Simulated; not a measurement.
# P (honeycomb bilayer): band gap by G0W0 on PBE, part 2 of 2

Wanted: the gap of P (honeycomb bilayer) with a many-body correction, and the time that it takes.

PBE, then G0W0 on it, plane waves, PAW. Known limits of the many-body steps: finite bands, screening cutoff and k mesh; no spin-orbit coupling in G0W0.

So far. Step 2 (Relaxing the structure): The program's warnings for this run: band table not solved further. Step 3 (Bands along the symmetry lines): Over mesh and path the gap is 0.919 eV, from k = (0.100, 0.100, 0.000) to k = (0.333, 0.333, 0.000). The least direct gap found is 1.701 eV, at k = (0.250, 0.000, 0.000). On the 6×6×1 mesh alone the same run gives 0.927 eV, so that mesh misses an edge of PBE: 0.927 − 0.919 = +0.008 eV.

### 4. One-shot GW

G0W0 replaces the xc potential by a self-energy built once from the orbitals of the start. Levels are corrected in the window of bands that the input names, at points of the mesh.

This step: G0W0 on PBE, plane waves, PAW; PAW set soft_1.

Input file input.yaml:

```yaml
crystal:
  lattice:
    - [3.2551426215, 0.0, 0.0]
    - [-1.6275713108, 2.8190362032, 0.0]
    - [0.0, 0.0, 34.4]
  atoms:
    - { symbol: P, position: [0.3333333333, 0.6666666667, 0.4546438761] }
    - { symbol: P, position: [0.6666666667, 0.3333333333, 0.4184564772] }
    - { symbol: P, position: [0.3333333333, 0.6666666667, 0.5815435228] }
    - { symbol: P, position: [0.6666666667, 0.3333333333, 0.5453561239] }
  periodic: [true, true, false]
kpoints:
  mp_grid: { grid: [6, 6, 1] }
hamiltonian:
  xc: pbe
  pseudopotentials: { kind: paw, paw: { folder: soft_1 } }
scf:
  occupations: { method: fixed }
  convergence: { dr2_threshold: 1.0e-10 }
gw:
  n_empty_bands: 512
  ecut_chi: 80.0
  qp_bands: [v2, c2]
  qp_kpoints: band_edges
  screening: { model: contour_deformation }
```

Command:

```sh
$ dft run input.yaml --threads 3 --pin off --max-ram 92160MiB --backend cuda --events-out ev --progress --plain --runs-dir out --devices 1 --max-vram 13GiB
```

Numbers of over 12 decimals in the logs are rounded to 6 here.

Log:

```text
GPUs: using 1 of 1 available (devices: 1).
[...]
GPU FFT provider: cuFFT
GPU libraries: cuBLAS 13.8.2, cuFFT 12.4.0, cuSOLVER 12.3.4
Crystal: 4 atoms, lattice volume = 315.667 Å³
Basis set: ecut = 420 eV, 6283 PW (Γ)
Bands: 14, of which v1, the nominal top of the filled ones, is band 10 counted from 1 (9 counted from 0)
Symmetry: 12 space group operations
[...]
k-points: 7 of 36
[...]
GPU buffer pool allocated for 138240 grid points (all kernels)
[...]
SCF iter   1: F=—  HF=-3022.732448 eV  |F-HF|=—  |Δ(HF+E_count)|=         —  Δρ=1.92e-2  dr2=8.72e-1  ethr=3.10e-3  ⟨swp⟩=8.0  Hψ=787  notcnv=0  defer=12
[...]
SCF iter  10: F=-3022.526037 eV  HF=-3022.526037 eV  |F-HF|=1.05e-11  |Δ(HF+E_count)|=  1.76e-10  Δρ=1.30e-7  dr2=5.15e-11  ethr=1.00e-12  ⟨swp⟩=13.1  Hψ=1038  notcnv=0
SCF 1 converged in 10 iterations: F = -3022.526037 eV  dr2 = 5.15e-11
[...]
NSCF: frozen V_eff on 7 k-points
the band table was solved once the SCF had ended and its energy, with any forces and stress, was formed, with the checks that follow a solve (946 applications of the Hamiltonian). They found nothing against the state; the energy, forces and stress were not computed again (output.eigenvalues in the input reference)
[...]
G₀W₀ screening: q 1/7
[... further progress lines ...]
SCF converged after 10 iterations
Free energy (F): -3022.526037 eV
[...]
Internal energy: -3022.526037 eV  (E = F + TS)
E sigma→0 (E₀):  -3022.526037 eV
Fermi energy:    -5.487241 eV
[...]
--- Band table (eV; the first three rows and the last of 7) ---
  k-point 0: bands = [... 6 lower, -6.2619, -6.2070, -6.2070, -5.5834, -2.2233, -2.2233, -2.2068, -2.1990]
  k-point 1: bands = [... 6 lower, -7.0750, -7.0623, -7.0100, -5.4872, -3.2509, -3.1274, -1.3064, -1.1803]
  k-point 2: bands = [... 6 lower, -8.0957, -8.0238, -6.6444, -6.4062, -4.4632, -3.8928, -2.2332, -1.7272]
  k-point 6: bands = [... 6 lower, -8.3185, -8.3185, -7.6415, -7.6415, -4.5597, -3.6560, -1.2950, -1.2950]
--- G₀W₀: contour deformation, 7 samples at zero and on the imaginary axis and 2 off it, 36 q-points, 512 empty bands' worth ---
  eigenvalues of the whole cell's RPA ε∞ on this k-mesh (on a slab, of 1 + 4πα/V) = 1.2127, 4.2974, 4.2974; static W/v taken at q = 0 is 0.418426
  gw.qp_kpoints: band_edges: 6 of 7 stored k-points solved, in 1 pass; an edge of the gap read off the rows below is read off those points alone
    valence top: of the k-points left out ik 5 came nearest to being solved in a further pass, in band 10 (counted from 1, as in the quasiparticle table): it holds the edge there only if its correction is more favourable than any solved in that band by at least 1.347 eV; those differ by 0.074 eV
    conduction bottom: of the k-points left out ik 5 came nearest to being solved in a further pass, in band 11 (counted from 1, as in the quasiparticle table): it holds the edge there only if its correction is more favourable than any solved in that band by at least 1.225 eV; those differ by 0.265 eV
    ik  band        ε_KS         Σx   Σc(E_QP)       V_xc       Z   E_QP_lin       E_QP  E_QP is
     0     9     -6.2070   -16.7609     1.2214   -15.1666  0.7456    -6.5823    -6.5800  root
     0    10     -5.5834   -14.4918     1.3149   -12.6207  0.7350    -6.1467    -6.1395  root
     0    11     -2.2233    -8.7517    -4.4607   -13.8358  0.7266    -1.5913    -1.5999  root
     0    12     -2.2233    -8.7517    -4.4607   -13.8358  0.7266    -1.5913    -1.5999  root
     1     9     -7.0100   -16.6384     1.4571   -14.7773  0.7381    -7.4168    -7.4140  root
     1    10     -5.4872   -14.9309     1.2578   -13.1446  0.7352    -6.0213    -6.0156  root
     1    11     -3.2509    -8.8181    -4.0415   -13.4158  0.7422    -2.6883    -2.6946  root
     1    12     -3.1274    -8.6038    -4.0968   -13.2610  0.7399    -2.5610    -2.5669  root
     2     9     -6.6444   -15.4477     1.7465   -13.1458  0.7193    -7.2080    -7.1997  root
     2    10     -6.4062   -15.4127     1.3940   -13.5370  0.7240    -6.8924    -6.8878  root
     2    11     -4.4632    -8.2910    -3.6072   -12.3413  0.7561    -4.0167    -4.0201  root
     2    12     -3.8928    -8.2930    -3.7708   -12.5342  0.7511    -3.4178    -3.4224  root
     3     9     -7.9411   -14.9877     1.9959   -12.4539  0.7061    -8.4871    -8.4790  root
     3    10     -7.3283   -15.5387     1.8418   -13.1775  0.7102    -7.8556    -7.8476  root
     3    11     -4.2834    -7.9638    -3.7717   -12.1925  0.7572    -3.8226    -3.8265  root
     3    12     -4.1359    -7.9348    -3.8891   -12.3112  0.7562    -3.6440    -3.6486  root
     4     9     -6.6295   -14.9362     1.7361   -12.6211  0.7197    -7.2196    -7.2085  root
     4    10     -5.7786   -15.6201     1.3366   -13.7854  0.7310    -6.2822    -6.2767  root
     4    11     -2.7148    -8.7484    -3.9317   -13.1622  0.7390    -2.2275    -2.2328  root
     4    12     -2.3797    -8.0549    -4.0130   -12.5363  0.7345    -1.9078    -1.9113  root
     6     9     -7.6415   -16.3251     2.1027   -13.7161  0.7006    -8.1507    -8.1477  root
     6    10     -7.6415   -16.3251     2.1027   -13.7161  0.7006    -8.1507    -8.1477  root
     6    11     -4.5597    -7.1139    -3.3942   -10.8660  0.7552    -4.1997    -4.2018  root
     6    12     -3.6560    -7.3741    -3.7838   -11.6026  0.7422    -3.2063    -3.2113  root
```

The job ended after 20 s (1 × NVIDIA H100 80GB HBM3 (shared by 6 runs) with 3 threads of AMD EPYC 7R13 (Zen 3), shared host; peak memory 1.8 GiB; 28 s of CPU time).

Numbers from this step:

* bands summed: 522
* plane waves in the screening matrix: 537
* q-points in the mesh: 36
* G0W0 gap over the corrected points: 1.814 eV
* k of the valence top: 0, 0.1667, 0
* k of the conduction bottom: 0.3333, 0.3333, 0
* starting gap on the mesh: 0.9275 eV
* Z at the valence top: 0.7352
* Z at the conduction bottom: 0.7552
* least direct G0W0 gap over the corrected points: 2.868 eV

Over 6 of 7 irreducible mesh points the G0W0 gap is 1.814 eV, from k = (0.000, 0.167, 0.000) to k = (0.333, 0.333, 0.000). The PBE gap of this run on the mesh is 0.928 eV. The two states that bound the G0W0 gap lie that far apart at the start, so the correction of the gap is 1.814 − 0.928 = +0.886 eV.

Labels follow the order of the start: v1 is the top filled band, c1 the lowest empty one; levels that stay degenerate share a row, the window can cut a multiplet, doubted levels are not marked in this list, bands outside the window were not corrected, and the list may be a part of the corrected levels. The levels before and after the correction (eV, zero at the valence-band top of each column):

```tsv
	conduction bottom	valence top
Kohn-Sham	0.93	0.00
G0W0	1.81	0.00
```

```tsv
	level	occupation	energy (eV)
Kohn-Sham	(0 0.167 0) v2	2	-1.523
Kohn-Sham	(0 0.167 0) v1	2	0.000
Kohn-Sham	(0 0.167 0) c1	0	2.236
Kohn-Sham	(0 0.167 0) c2	0	2.360
Kohn-Sham	(0.333 0.333 0) v2-v1	2	-2.154
Kohn-Sham	(0.333 0.333 0) c1	0	0.928
Kohn-Sham	(0.333 0.333 0) c2	0	1.831
G0W0	(0 0.167 0) v2	2	-1.398
G0W0	(0 0.167 0) v1	2	0.000
G0W0	(0 0.167 0) c1	0	3.321
G0W0	(0 0.167 0) c2	0	3.449
G0W0	(0.333 0.333 0) v2-v1	2	-2.132
G0W0	(0.333 0.333 0) c1	0	1.814
G0W0	(0.333 0.333 0) c2	0	2.804
```

The parts of the quasiparticle energy for the two states that bound the G0W0 gap, in eV on the run's own scale (QP = start + Σx + Σc − Vxc, with Σc at the quasiparticle energy):

```tsv
edge	k	band	start	Σx	Σc	Vxc	Z	QP
valence top	(0.000, 0.167, 0.000)	10	−5.487	−14.931	1.258	−13.145	0.735	−6.016
conduction bottom	(0.333, 0.333, 0.000)	11	−4.560	−7.114	−3.394	−10.866	0.755	−4.202
```

### 5. The runs together

Each gap is the least one over the points named; times are wall times on shared hosts, not benchmarks. A G0W0 time includes the run's own self-consistent start. Rows marked * are further runs, not shown as steps, whose inputs differ from the G0W0 step on the same start in the columns given; solver thresholds can differ too.

```tsv
level	mesh	files, cutoff	bands summed, screening	points	gap (eV)	valence top	conduction bottom	least direct gap (eV)	time
PBE	6×6×1	soft_1 PAW, 420 eV	-	mesh and path	0.919	(0.100, 0.100, 0.000)	(0.333, 0.333, 0.000)	1.701	9.9 s
G0W0@PBE*	6×6×1	soft_1 PAW, 420 eV	219, 44 eV	6 of 7 irreducible mesh points	1.683	(0.000, 0.167, 0.000)	(0.333, 0.333, 0.000)	2.789	15 s
G0W0@PBE	6×6×1	soft_1 PAW, 420 eV	522, 80 eV	6 of 7 irreducible mesh points	1.814	(0.000, 0.167, 0.000)	(0.333, 0.333, 0.000)	2.868	20 s
```

### 6. Results

```yaml
pbe_gap_over_mesh_and_path: 0.919 eV, from k = (0.100, 0.100, 0.000) to k = (0.333, 0.333, 0.000)
g0w0_pbe_gap_over_6_of_7_irreducible_mesh_points: 1.814 eV, from k = (0.000, 0.167, 0.000) to k = (0.333, 0.333, 0.000)
gw_settings: 6×6×1 mesh, 512 empty bands, screening to 80 eV, PAW set soft_1 files
known_limits: finite bands, screening cutoff and k mesh; no spin-orbit coupling in G0W0
```

Over 6 of 7 irreducible mesh points the G0W0 gap is 1.814 eV, from k = (0.000, 0.167, 0.000) to k = (0.333, 0.333, 0.000). The PBE gap of this run on the mesh is 0.928 eV. The two states that bound the G0W0 gap lie that far apart at the start, so the correction of the gap is 1.814 − 0.928 = +0.886 eV. The valence state moves by −6.016 − (−5.487) = −0.529 eV and the conduction state by −4.202 − (−4.560) = +0.358 eV, on the run's own scale; with 219 bands the edge states move by −0.234 and +0.522 eV, so the split between the edges depends on the bands and cutoff. Over mesh and path, PBE puts the valence top at k = (0.100, 0.100, 0.000), where no G0W0 correction was computed. The G0W0 gap over the whole zone is therefore not known from this run; at its settings it can only be equal to or under the 1.814 eV found, and no correction is carried over from another point. For the start itself the gap is 0.919 eV over mesh and path and 0.928 eV on the mesh of the G0W0 run. From 219 bands and 44 eV to 522 bands and 80 eV the gap moves by 1.814 − 1.683 = +0.131 eV; bands and screening cutoff rise together, so their parts are not told apart. Two runs can't test a law of convergence, so the limit is not known. The G0W0 runs are scalar-relativistic. No pair of G0W0 runs that differ in the mesh alone is shown (6×6×1 is a supercell whose nearest images lie 20 Å apart), so the error from the mesh is not known here. G0W0 is shown with one set of atomic data (soft_1 PAW), so the error from the files is not known here.

[Paths, hosts, dates, memory and timing lines, banners, echoed tables and standing remarks are left out of the program output.]

[Logs are printed without paths, hosts, clocks, repeated set-up lines and the standing remarks that a program may print on its own settings, such as how far it seeks lower states.]

[Runs of the session that timed out or met a known fault of the program may be left out.]

[Cells called generated may have been cut or substituted from an entry of the Crystallography Open Database or the Materials Project.]

[Hosts, paths, dates, database ids (printed as entryN), source tags and the programs' standing remarks are cut or masked in the printed files.]
